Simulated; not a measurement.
## EuAl4RhSi2: valence-band photoemission

Wanted: projected DOS of EuAl4RhSi2, weighted into photoemission and X-ray emission spectra, at several levels of theory.

Method: DFT, PBEsol, plane-wave PAW, default files, scalar-relativistic, in the first sound run; inputs show where later runs differ.

### 1. Set-up

Symmetry: P4/mmm, No. 123, tetragonal system. The conventional cell has a = 4.176 Å, b = 4.176 Å, c = 8.289 Å, α = 90.00°, β = 90.00°, γ = 90.00°. Eu has 8 Si at 3.18 Å and 8 Al at 3.45 Å nearest. Nearest to Rh lie 8 Al at 2.51 Å. Nearest to Si lie 1 Si at 2.36 Å and 4 Al at 2.61 Å and 4 Eu at 3.18 Å. Al has 2 Rh at 2.51 Å and 2 Si at 2.61 Å and 5 Al at 2.79 to 2.95 Å and 2 Eu at 3.45 Å nearest. Farther neighbours are not listed.

### 2. Self-consistent run, DOS and bands

The base run gives the projected DOS, from which the spectra are built. The DOS is taken on a denser mesh than the density.

Input file input.yaml:

```yaml
crystal:
  lattice:
    - [4.176, 0.0, 0.0]
    - [0.0, 4.176, 0.0]
    - [0.0, 0.0, 8.289]
  atoms:
    - { symbol: Eu, position: [0.0, 0.0, 0.5], spin: 7.0 }
    - { symbol: Rh, position: [0.0, 0.0, 0.0], spin: 0.6 }
    - { symbol: Si, position: [0.5, 0.5, 0.6426] }
    - { symbol: Si, position: [0.5, 0.5, 0.3574] }
    - { symbol: Al, position: [0.5, 0.0, 0.832] }
    - { symbol: Al, position: [0.0, 0.5, 0.832] }
    - { symbol: Al, position: [0.5, 0.0, 0.168] }
    - { symbol: Al, position: [0.0, 0.5, 0.168] }
magnetization:
  spin_polarized: true
kpoints:
  mp_grid: { grid: [8, 8, 4] }
  band_path:
    path:
      - [[0.0, 0.0, 0.0], [0.0, 0.5, 0.0], [0.5, 0.5, 0.0], [0.0, 0.0, 0.0], [0.0, 0.0, 0.5], [0.0, 0.5, 0.5], [0.5, 0.5, 0.5], [0.0, 0.0, 0.5]]
      - [[0.0, 0.5, 0.0], [0.0, 0.5, 0.5]]
      - [[0.5, 0.5, 0.0], [0.5, 0.5, 0.5]]
    npoints: 10
scf:
  occupations: { method: fermi_dirac, width: 0.05 }
  n_extra_bands: 20
hamiltonian:
  xc: pbesol
  pseudopotentials: { kind: paw }
output:
  forces: true
  stress: true
  dos:
    projected: true
    de: 0.05
    e_range: [-30, 12]
    nscf_kmesh: { grid: [14, 14, 8] }
  fatbands: true
```

On the command line:

```bash
$ dft run input.yaml --threads 2 --pin off --max-ram 4096MiB --backend cpu --events-out ev --progress --plain --runs-dir out
```

Numbers of over 12 decimals in the logs are rounded to 6 here.

What it wrote:

```text
Eu: projections on atomic orbitals take those of the free atom [Kr 4d10] 4f7 5s2 5p6 5d0 6s2, of charge +0.00 (hamiltonian.pseudopotentials.projection_atoms); the dataset's partial waves leave at most 1.0e-3 of an orbital's norm unspanned inside its sphere
scf.n_extra_bands = 20 over 27 filled bands (N_el = 54.0): the run solves 47 bands
Engine: dft, aarch64-unknown-linux-gnu
Pseudopotentials: kind: paw
Pseudopotential: Eu, paw, valence charge 17, recommended cutoff 420 eV (normal), Eu.paw
Pseudopotential: Rh, paw, valence charge 17, recommended cutoff 420 eV (normal), Rh.paw
Pseudopotential: Si, paw, valence charge 4, recommended cutoff 420 eV (normal), Si.paw
Pseudopotential: Al, paw, valence charge 3, recommended cutoff 420 eV (normal), Al.paw
Functional definition: PBEsol
  exchange = pbesol_x
  correlation = pbesol_c
Crystal: 8 atoms, lattice volume = 144.552 Å³
Basis set: ecut = 420 eV, 2779 PW (Γ), exchange–correlation on 60×60×120 points (8 copies of the dense FFT grid, shifted against one another)
Bands: 47, of which v1, the nominal top of the filled ones, is band 27 counted from 1 (26 counted from 0)
Symmetry: 16 space group operations
Space group: P4/mmm (ITA 123), of the structure as read, at distance tolerance 5.2e-5 Å
Magnetic group: BNS 123.339 (UNI 999), of the structure as read, at distance tolerance 5.2e-5 Å
k-points: 45 of 256
Non-local potential: Eu, projectors of the file, l = 0: 3, l = 1: 2, l = 2: 2, l = 3: 3
Non-local potential: Rh, projectors of the file, l = 0: 3, l = 1: 2, l = 2: 2, l = 3: 1
Non-local potential: Si, projectors of the file, l = 0: 2, l = 1: 2, l = 2: 2
Non-local potential: Al, projectors of the file, l = 0: 2, l = 1: 2, l = 2: 1
PAW form: soft (Blöchl's): semilocal exchange-correlation on the pseudo side does not see the compensation charge
PAW frozen core: Eu, regenerated for the run's functional, and the local potential with it (the file was generated under x = pbe(κ = 0.804, μ = 0.219515), c = pbe(β = 0.066725))
PAW frozen core: Rh, regenerated for the run's functional, and the local potential with it (the file was generated under x = pbe(κ = 0.804, μ = 0.219515), c = pbe(β = 0.066725))
PAW frozen core: Si, regenerated for the run's functional, and the local potential with it (the file was generated under x = pbe(κ = 0.804, μ = 0.219515), c = pbe(β = 0.066725))
PAW frozen core: Al, regenerated for the run's functional, and the local potential with it (the file was generated under x = pbe(κ = 0.804, μ = 0.219515), c = pbe(β = 0.066725))
PAW one-centre angular grid: Eu, 590 points (default); XC on 64 Gauss nodes
PAW one-centre angular grid: Rh, 590 points (default); XC on 64 Gauss nodes
PAW one-centre angular grid: Si, 110 points (default); XC on 64 Gauss nodes
PAW one-centre angular grid: Al, 110 points (default); XC on 64 Gauss nodes
Initial density: superposition of atomic densities (chi_scale 0.1, normalization cell, long waves kept (reshape's long-wave potential 0.42 eV rms))
Starting moments: Σ|m| = 7.6 μB on 2 of 8 sites
Initial wavefunctions: pseudopotential atomic-orbital guess
Functional: x = pbesol(κ = 0.804, μ = 0.123457), c = pbesol(β = 0.046)
SCF iter   1: F=—  HF=-18352.671747 eV  |F-HF|=—  |Δ(HF+E_count)|=         —  Δρ=5.97e-2 (↑5.97e-2 ↓3.58e-2)  dr2=2.93e1  dr2_m=6.22e-1  M=7.096 μB ∫|m|=7.207 μB  β_m=0.30  ethr=3.10e-3  ⟨swp⟩=6.8  Hψ=19576  notcnv=0  defer=122
Mixer restart at iter 1: flushing history
preconditioner: auto → Kerker (q_TF=auto, 2.315 Å⁻¹)  [metal: Δε(μ)=0.002 eV  Ē_g=7.331 eV  σ=0.050 eV  W_gap=0.01  n_scr=38 (ndim 8)  ℏωp=19.0 eV  f_vac=0.000  D(μ)=3.89/eV (n_scr^D=28)]
spin=Collinear: Kerker preconditioning applied to the charge; magnetization (m = ρ↑ − ρ↓) channel mixes plain (no charge-response kernel on spin).
SCF iter   2: F=—  HF=-18350.057105 eV  |F-HF|=—  |Δ(HF+E_count)|=    2.61e0  Δρ=3.08e-2 (↑3.08e-2 ↓1.73e-2)  dr2=1.02e1  dr2_m=2.32e-1  M=6.968 μB ∫|m|=7.098 μB  β_m=0.42  ethr=3.10e-3  ⟨swp⟩=3.0  Hψ=8981  notcnv=0  defer=809
SCF iter   3: F=—  HF=-18349.185147 eV  |F-HF|=—  |Δ(HF+E_count)|=   8.72e-1  Δρ=1.17e-2 (↑1.17e-2 ↓1.06e-2)  dr2=2.05e0  dr2_m=4.29e-2  M=6.869 μB ∫|m|=7.039 μB  β_m=0.69  ethr=3.10e-3  ⟨swp⟩=3.3  Hψ=7827  notcnv=0  defer=807
SCF iter   4: F=—  HF=-18349.325897 eV  |F-HF|=—  |Δ(HF+E_count)|=   1.41e-1  Δρ=7.47e-3 (↑7.47e-3 ↓3.92e-3)  dr2=1.44e-1  dr2_m=1.49e-2  M=6.840 μB ∫|m|=7.008 μB  β_m=0.58  ethr=3.10e-3  ⟨swp⟩=3.3  Hψ=7753  notcnv=0  defer=933
SCF iter   5: F=—  HF=-18349.238018 eV  |F-HF|=—  |Δ(HF+E_count)|=   8.79e-2  Δρ=2.40e-3 (↑2.40e-3 ↓2.08e-3)  dr2=4.32e-2  dr2_m=7.32e-4  M=6.875 μB ∫|m|=7.040 μB  β_m=0.77  ethr=2.67e-4  ⟨swp⟩=2.9  Hψ=7313  notcnv=0  defer=991
SCF iter   6: F=—  HF=-18349.226325 eV  |F-HF|=—  |Δ(HF+E_count)|=   1.17e-2  Δρ=1.08e-3 (↑1.08e-3 ↓5.21e-4)  dr2=4.44e-3  dr2_m=3.41e-4  M=6.876 μB ∫|m|=7.033 μB  β_m=0.81  ethr=7.99e-5  ⟨swp⟩=2.3  Hψ=7420  notcnv=0  defer=991
SCF iter   7: F=—  HF=-18349.226771 eV  |F-HF|=—  |Δ(HF+E_count)|=   4.46e-4  Δρ=5.92e-4 (↑5.92e-4 ↓3.84e-4)  dr2=2.22e-3  dr2_m=7.70e-5  M=6.875 μB ∫|m|=7.030 μB  β_m=0.91  ethr=8.22e-6  ⟨swp⟩=2.1  Hψ=5330  notcnv=0  defer=989
SCF iter   8: F=—  HF=-18349.227204 eV  |F-HF|=—  |Δ(HF+E_count)|=   4.33e-4  Δρ=1.70e-4 (↑1.70e-4 ↓1.32e-4)  dr2=2.01e-4  dr2_m=3.07e-6  M=6.872 μB ∫|m|=7.027 μB  β_m=0.95  ethr=4.10e-6  ⟨swp⟩=2.2  Hψ=6073  notcnv=0  defer=989
SCF iter   9: F=—  HF=-18349.227254 eV  |F-HF|=—  |Δ(HF+E_count)|=   5.02e-5  Δρ=5.06e-5 (↑5.06e-5 ↓4.24e-5)  dr2=2.77e-5  dr2_m=3.39e-7  M=6.872 μB ∫|m|=7.027 μB  β_m=0.98  ethr=3.73e-7  ⟨swp⟩=2.1  Hψ=5764  notcnv=0  defer=989
SCF iter  10: F=—  HF=-18349.228356 eV  |F-HF|=—  |Δ(HF+E_count)|=   1.10e-3  Δρ=1.01e-5 (↑9.49e-6 ↓1.01e-5)  dr2=9.97e-7  dr2_m=1.67e-8  M=6.872 μB ∫|m|=7.027 μB  β_m=0.99  ethr=5.13e-8  ⟨swp⟩=2.0  Hψ=6246  notcnv=0  defer=989
SCF iter  11: F=—  HF=-18349.228356 eV  |F-HF|=—  |Δ(HF+E_count)|=   3.97e-7  Δρ=9.90e-6 (↑9.90e-6 ↓8.43e-6)  dr2=1.07e-6  dr2_m=9.25e-9  M=6.872 μB ∫|m|=7.027 μB  β_m=0.99  ethr=1.85e-9  ⟨swp⟩=1.7  Hψ=5040  notcnv=0  defer=989
SCF iter  12: F=—  HF=-18349.228356 eV  |F-HF|=—  |Δ(HF+E_count)|=   7.19e-8  Δρ=1.49e-6 (↑1.49e-6 ↓1.03e-6)  dr2=1.96e-8  dr2_m=3.99e-10  M=6.872 μB ∫|m|=7.027 μB  β_m=0.98  ethr=1.85e-9  ⟨swp⟩=2.3  Hψ=5523  notcnv=0  defer=989
SCF iter  13: F=-18349.228356 eV  HF=-18349.228356 eV  |F-HF|=2.03e-8  |Δ(HF+E_count)|=   2.52e-9  Δρ=2.74e-6 (↑2.74e-6 ↓1.03e-6)  dr2=1.96e-8  dr2_m=2.26e-9  M=6.872 μB ∫|m|=7.027 μB  ethr=3.63e-11  ⟨swp⟩=12.2  Hψ=24630  notcnv=0
SCF 1 converged in 13 iterations: F = -18349.228356 eV  dr2 = 1.96e-8
  greatest PAW one-centre occupation: 1.000 electrons in one spin orbital (limit 2), on the Rh atom at site 1 (counted from 0), in its partial waves of l = 0
NSCF: frozen V_eff on 93 k-points
NSCF: frozen V_eff on 180 k-points
SCF converged after 13 iterations
Magnetization: 6.8720 μB (30.4360 up, 23.5640 down)
Absolute magnetization: 7.0278 μB (∫|ρ↑−ρ↓|, with the PAW one-centre terms)
Spin contamination: 0.1104 ħ² per cell (⟨S²⟩ above its minimum at these occupations)
Per-site moments (μB) at R_I (Å): [(6.697963, 1.312025), (0.000583741, 1.035280), (-0.010072, 0.975159), (-0.010072, 0.975159), (-0.00241815, 1.035280), (-0.00241815, 1.035280), (-0.00241815, 1.035280), (-0.00241815, 1.035280)]
Free energy (F): -18349.228356 eV
Harris-Foulkes:  -18349.228356 eV  (|F-HF|=2.03e-8)
Internal energy: -18349.205186 eV  (E = F + TS)
E sigma→0 (E₀):  -18349.216771 eV
Entropy (-TS):   -0.023170 eV (-2.896 meV/atom)
Fermi energy:    10.364351 eV
--- Per-component energies (eV) ---
  E_band       = -207.364742
  E_kinetic    = 1107.443569
  E_local      = -5230.005436  (includes V_loc(G=0)·N_el)
  E_nonlocal   = 915.528996
  E_hartree    = 2103.270320
  E_xc         = -668.775681
  E_vxc        = -697.591685  (∫ρ·V_xc dr)
  E_paw        = -12623.781583  (= ΣΔE_a)
  E_vpaw       = -509.269213  (= ΣTr[D̂ρ^β])
  E_aug_tail   = 0.000840  (compensation charges beyond the density's cutoff)
  E_ewald      = -3953.888920
  E_core_change = 1.002708  (= ΣΔE_core)
  E_smearing   = -0.023170  (= −TS)
  E_closure    = -0.000000  (closes the sum)
  Σ components = -18349.228356   (vs F -18349.228356, Δ=0.00e0)
--- Forces (eV/Å), atoms counted from 1 ---
  atom   1  Eu    -0.00000000     0.00000000     0.00000000
  atom   2  Rh    -0.00000000    -0.00000000     0.00000000
  atom   3  Si     0.00000000     0.00000000    -0.15446172
  atom   4  Si     0.00000000     0.00000000     0.15446172
  atom   5  Al     0.00000000     0.00000000     0.00412373
  atom   6  Al     0.00000000     0.00000000     0.00412373
  atom   7  Al     0.00000000     0.00000000    -0.00412373
  atom   8  Al     0.00000000     0.00000000    -0.00412373
  max |Σ_I F_I| component: 2.76e-30 eV/Å
--- Stress (GPa, compression-positive) ---
       -2.307745       0.000000       0.000000
        0.000000      -2.307745       0.000000
        0.000000       0.000000      -3.042590
  P = ⅓ Tr σ = -2.5527 GPa (-25.527 kbar)
--- Band table (eV; the first three rows and the last of 90) ---
  k-point 0 ↑: bands = [... 23 lower, 9.5196, 9.7026, 9.7026, 9.8768, 9.9782, 9.9782, 10.0218, 10.7566, ... 16 higher]
  k-point 1 ↑: bands = [... 23 lower, 9.5760, 9.8265, 9.8265, 9.8773, 10.0326, 10.0326, 10.0445, 10.6993, ... 16 higher]
  k-point 2 ↑: bands = [... 23 lower, 9.8636, 9.8636, 9.8777, 9.9139, 10.0883, 10.0890, 10.0890, 11.0453, ... 16 higher]
  k-point 44 ↓: bands = [... 23 lower, 8.0718, 10.9224, 11.8796, 11.8796, 13.6995, 14.0566, 14.3961, 14.3961, ... 16 higher]
```

The job ended after 3.1 min (2 threads of Arm Neoverse N1, shared host; peak memory 1.2 GiB).

Numbers from this step:

| Item | Value |
| --- | --- |
| free energy | -18349.2284 eV |
| energy at zero smearing | -18349.2168 eV |
| smearing term TS | 0.02317 eV |
| Fermi energy | 10.36 eV |
| magnetization | 6.872 μB |
| absolute magnetization | 7.028 μB |
| site moments | 6.698, 5.84e-4, -0.01007, -0.01007, -0.002418, -0.002418, -0.002418, -0.002418 μB |
| symmetry operations | 16 |
| pressure | -2.553 GPa |
| zero of energy | Fermi level |
| share of occupied states in no projected shell | 0.007 of the occupied states in the window |
| DOS at the Fermi level | 2.329 states/eV/cell |

Electronic bands along the path, in eV, zero at the Fermi level; # counts the bands kept:

| point | up #21 | up #22 | up #23 | up #24 | down #14 | down #15 | down #16 | down #17 |
| --- | --- | --- | --- | --- | --- | --- | --- | --- |
| Γ | -0.41 | -0.36 | 0.37 | 0.45 | -1.24 | -1.24 | -0.06 | 0.43 |
| halfway | -0.39 | -0.18 | 0.12 | 0.18 | -1.12 | -0.92 | 0.01 | 0.13 |
| X | -0.13 | -0.03 | 0.55 | 0.70 | -0.96 | 0.18 | 0.33 | 0.45 |
| halfway | -0.46 | -0.45 | -0.38 | 0.73 | -2.34 | -1.26 | -1.25 | 0.64 |
| M | -0.51 | -0.45 | -0.44 | 0.95 | -2.51 | -2.45 | -2.32 | 0.71 |
| halfway | -0.47 | -0.45 | -0.32 | 1.28 | -1.23 | -0.98 | -0.69 | 1.42 |
| Γ | -0.41 | -0.36 | 0.37 | 0.45 | -1.24 | -1.24 | -0.06 | 0.43 |
| halfway | -0.35 | -0.34 | 0.31 | 0.61 | -1.42 | -0.98 | 0.15 | 0.55 |
| Z | -0.30 | -0.30 | 0.66 | 0.79 | -1.51 | -0.20 | 0.35 | 0.83 |
| halfway | -0.41 | -0.34 | 0.29 | 0.86 | -0.92 | -0.83 | 0.04 | 0.92 |
| R | -0.38 | -0.06 | 0.02 | 0.12 | -1.87 | -0.59 | 0.08 | 0.30 |
| halfway | -0.49 | -0.45 | -0.40 | 0.97 | -2.09 | -2.01 | -0.69 | 0.99 |
| A | -0.51 | -0.45 | -0.45 | 0.68 | -2.49 | -2.49 | -2.31 | 0.54 |
| halfway | -0.42 | -0.39 | -0.32 | 1.15 | -1.44 | -1.05 | -0.68 | 1.34 |
| Z | -0.30 | -0.30 | 0.66 | 0.79 | -1.51 | -0.20 | 0.35 | 0.83 |
| jump to X | -0.13 | -0.03 | 0.55 | 0.70 | -0.96 | 0.18 | 0.33 | 0.45 |
| halfway | -0.23 | -0.06 | 0.11 | 0.18 | -0.80 | -0.77 | 0.23 | 0.30 |
| R | -0.38 | -0.06 | 0.02 | 0.12 | -1.87 | -0.59 | 0.08 | 0.30 |
| jump to M | -0.51 | -0.45 | -0.44 | 0.95 | -2.51 | -2.45 | -2.32 | 0.71 |
| halfway | -0.51 | -0.45 | -0.44 | 0.78 | -2.58 | -2.58 | -2.32 | 0.60 |
| A | -0.51 | -0.45 | -0.45 | 0.68 | -2.49 | -2.49 | -2.31 | 0.54 |

Of the projections kept (Eu s, Eu d, Eu f, Rh s, Rh d, Si s, Si p, Al s, Al p, not projected), the largest for each band there; the rest of the weight can lie on other orbitals:

| point | up #21 | up #22 | up #23 | up #24 | down #14 | down #15 | down #16 | down #17 |
| --- | --- | --- | --- | --- | --- | --- | --- | --- |
| Γ | Eu f 0.96 | Eu f 0.93 | Si s 0.19 | Al s 0.52 | Si p 0.43 | Si p 0.43 | Al s 0.63 | Si p 0.46 |
| X | Eu f 0.65 | Eu d 0.34 | Al p 0.88 | Al p 0.44 | Si p 0.58 | Al p 0.32 | Al p 0.50 | Al p 0.93 |
| M | Eu f 1.00 | Eu f 1.00 | Eu f 0.99 | Si s 0.45 | Rh d 0.59 | Al p 0.95 | Rh d 0.84 | Si s 0.43 |
| Γ | Eu f 0.96 | Eu f 0.93 | Si s 0.19 | Al s 0.52 | Si p 0.43 | Si p 0.43 | Al s 0.63 | Si p 0.46 |
| Z | Eu f 0.87 | Eu f 0.87 | Al p 0.40 | Al s 0.54 | Eu d 0.55 | Si p 0.37 | Al s 0.56 | Al p 0.43 |
| R | Eu f 0.91 | Al p 0.69 | Eu f 0.47 | Eu d 0.36 | Si p 0.34 | Si p 0.57 | Al p 0.76 | Eu d 0.31 |

The DOS has structure finer than the step of the table below, so its rows give means over 1 eV, whole bins alone (the curve runs from -21.7 to 5.67 eV). Peaks (eV: height): total -20.1: 18.4, -17.9: 15.6, -0.5: 30.0, 4.1: 21.5; Rh 4d -5.2: 1.00, -3.6: 4.37, -2.7: 3.87; Al 3p -3.8: 1.80, -3.6: 1.84, -3.3: 1.67, 4.7: 1.91; Eu 4f -0.5: 27.8, 4.1: 15.5; Si 3p -6.0: 1.23, -5.8: 1.20, -2.5: 1.98, 1.0: 0.818.

* holds the states left over by the projection beside any projected weight of its own, shared among the starred shells. Table of DOS by E, zero at the Fermi level; means over each step; 7 of 13 lines; values in states/eV/cell:

| E (eV) | total | Rh 4d | Al 3p | Eu 4f | Si 3p | Al 3s | Si 3s |
| --- | --- | --- | --- | --- | --- | --- | --- |
| -21 | 0 | 0 | 0 | 0 | 0 | 0 | 0 |
| -20 | 3.00 | 6.7e-5 | 0.0296 | 9.1e-5 | 0.0360 | 0.00298 | 0.00577 |
| -19 | 0 | 0 | 0 | 0 | 0 | 0 | 0 |
| -18 | 3.00 | 1.1e-4 | 0.0420 | 1.2e-4 | 0.0504 | 0.00481 | 0.0102 |
| -17 | 0 | 0 | 0 | 0 | 0 | 0 | 0 |
| -16 | 0 | 0 | 0 | 0 | 0 | 0 | 0 |
| -15 | 0 | 0 | 0 | 0 | 0 | 0 | 0 |
| -14 | 0 | 0 | 0 | 0 | 0 | 0 | 0 |
| -13 | 0 | 0 | 0 | 0 | 0 | 0 | 0 |
| -12 | 0 | 0 | 0 | 0 | 0 | 0 | 0 |
| -11 | 0.306 | 1.4e-4 | 0.0362 | 6.7e-5 | 0.00418 | 0.0668 | 0.120 |
| -10 | 1.79 | 0.00506 | 0.379 | 0.00170 | 0.0740 | 0.249 | 0.804 |
| -9 | 1.36 | 0.0140 | 0.339 | 9.7e-4 | 0.165 | 0.277 | 0.373 |
| -8 | 0.991 | 0.0206 | 0.295 | 0.00227 | 0.146 | 0.170 | 0.213 |
| -7 | 1.33 | 0.0397 | 0.373 | 0.00236 | 0.223 | 0.345 | 0.131 |
| -6 | 3.18 | 0.357 | 0.663 | 0.00920 | 0.807 | 0.962 | 0.116 |
| -5 | 2.76 | 0.731 | 0.750 | 0.00726 | 0.452 | 0.489 | 0.144 |
| -4 | 5.26 | 2.53 | 1.46 | 0.0101 | 0.632 | 0.219 | 0.152 |
| -3 | 6.61 | 3.12 | 1.22 | 0.0278 | 1.42 | 0.134 | 0.102 |
| -2 | 4.31 | 1.31 | 1.03 | 0.0786 | 1.11 | 0.168 | 0.0563 |
| -1 | 5.49 | 0.370 | 0.865 | 3.06 | 0.548 | 0.188 | 0.0468 |
| 0 | 5.78 | 0.146 | 0.838 | 3.73 | 0.384 | 0.195 | 0.0532 |
| 1 | 4.05 | 0.279 | 1.01 | 0.144 | 0.642 | 0.564 | 0.247 |
| 2 | 3.98 | 0.225 | 0.966 | 0.112 | 0.350 | 0.615 | 0.154 |
| 3 | 5.06 | 0.184 | 1.24 | 0.311 | 0.361 | 0.569 | 0.263 |
| 4 | 10.9 | 0.151 | 1.40 | 5.62 | 0.438 | 0.641 | 0.292 |
| 5 | 5.71 | 0.118 | 1.51 | 0.708 | 0.492 | 0.472 | 0.239 |

Simulated valence spectra by photon energy, shown to 13 eV, since a deeper line would dwarf them at some energies; the 100 % can be that line's tail at the edge; this run's widths, added to any smearing of the DOS itself: Gaussian 0.2 eV, Lorentzian 0.2 eV plus 0.05 an eV of depth. The intensity by binding energy, zero at the Fermi level; values in % of the maximum within 13 eV:

| binding energy (eV) | 21.2 eV | 60 eV | 600 eV | 1486.7 eV | 9251.7 eV |
| --- | --- | --- | --- | --- | --- |
| -1.0 | 1.56 | 1.32 | 1.08 | 1.20 | 2.44 |
| -0.5 | 2.66 | 2.77 | 2.42 | 2.60 | 4.23 |
| 0.0 | 11.3 | 13.7 | 12.5 | 13.1 | 18.4 |
| 0.5 | 39.2 | 95.9 | 95.8 | 95.8 | 96.3 |
| 1.0 | 25.2 | 18.1 | 14.4 | 16.1 | 29.6 |
| 1.5 | 36.6 | 13.3 | 6.63 | 9.70 | 29.8 |
| 2.0 | 50.9 | 15.9 | 6.19 | 10.6 | 37.3 |
| 2.5 | 87.8 | 26.4 | 9.30 | 17.1 | 59.0 |
| 3.0 | 96.5 | 29.2 | 10.00 | 18.7 | 64.2 |
| 3.5 | 91.5 | 28.1 | 9.53 | 18.0 | 60.7 |
| 4.0 | 73.6 | 23.1 | 7.83 | 14.8 | 52.6 |
| 4.5 | 43.9 | 14.3 | 4.85 | 9.24 | 38.4 |
| 5.0 | 27.1 | 9.03 | 3.10 | 5.98 | 28.6 |
| 5.5 | 24.3 | 8.22 | 2.83 | 5.56 | 30.2 |
| 6.0 | 18.3 | 6.58 | 2.26 | 4.52 | 29.6 |
| 6.5 | 8.81 | 3.31 | 1.16 | 2.38 | 19.1 |
| 7.0 | 6.46 | 2.45 | 0.882 | 1.88 | 17.9 |
| 7.5 | 5.77 | 2.23 | 0.812 | 1.78 | 18.5 |
| 8.0 | 4.59 | 1.72 | 0.644 | 1.44 | 15.0 |
| 8.5 | 5.18 | 1.80 | 0.687 | 1.60 | 16.8 |
| 9.0 | 5.37 | 1.91 | 0.746 | 1.80 | 20.1 |
| 9.5 | 5.93 | 2.21 | 0.908 | 2.27 | 26.9 |
| 10.0 | 4.04 | 1.82 | 0.769 | 1.94 | 24.5 |
| 10.5 | 2.12 | 1.12 | 0.486 | 1.24 | 17.3 |
| 11.0 | 1.15 | 0.618 | 0.274 | 0.707 | 10.7 |
| 11.5 | - | 0.355 | 0.160 | 0.422 | 7.04 |
| 12.0 | - | 0.265 | 0.123 | 0.338 | 6.30 |
| 12.5 | - | 0.226 | 0.108 | 0.315 | 6.49 |

Maxima picked by a test of local sharpness, so broad peaks and shoulders can be missing; peaks within 0.45 eV of a curve's cut are left out. Valence peaks, by row:

| photon energy (eV) | binding energy (eV) | height (% of the maximum within 13 eV) | main shell | its share (%) |
| --- | --- | --- | --- | --- |
| 21.2 | 9.55 | 5.975 | Eu 5d | 60.61 |
| 21.2 | 3.6 | 91.79 | Rh 4d | 91.71 |
| 21.2 | 2.75 | 100 | Rh 4d | 85.67 |
| 21.2 | 0.5 | 40.28 | Eu 4f | 57.41 |
| 60 | 17.95 | 4.224 | Eu 5p | 96.99 |
| 60 | 2.75 | 30.05 | Rh 4d | 84.45 |
| 60 | 0.5 | 100 | Eu 4f | 95.39 |
| 600 | 2.75 | 10.4 | Rh 4d | 83.53 |
| 600 | 0.5 | 100 | Eu 4f | 98.57 |
| 1487 | 20.1 | 10.67 | Eu 5p | 99.53 |
| 1487 | 17.95 | 11.48 | Eu 5p | 99.36 |
| 1487 | 2.75 | 19.4 | Rh 4d | 85.68 |
| 1487 | 0.5 | 100 | Eu 4f | 97.08 |
| 9252 | 20.1 | 319.9 | Eu 5p | 99.89 |
| 9252 | 17.95 | 343.6 | Eu 5p | 99.85 |
| 9252 | 9.65 | 28.43 | Si 3s | 59.02 |
| 9252 | 7.4 | 18.8 | Al 3s | 26.59 |
| 9252 | 5.75 | 31.98 | Al 3s | 41.38 |
| 9252 | 2.75 | 66.35 | Rh 4d | 72.8 |
| 9252 | 0.5 | 100 | Eu 4f | 84.67 |

(Part 1 of 5 ends here.)

[Logs are printed without paths, hosts, clocks, repeated set-up lines and the standing remarks that a program may print on its own settings, such as how far it seeks lower states.]

[Hosts, paths, dates, database ids (printed as entryN), source tags and the programs' standing remarks are cut or masked in the printed files.]

[Maps of the electrostatic potential energy from the program leave out the sawtooth potential of an applied field or a dipole correction, so their vacuum need not be flat; work functions include it.]

[Peak lists hold at most the 14 tallest peaks of each spectrum; further lines can be left out.]
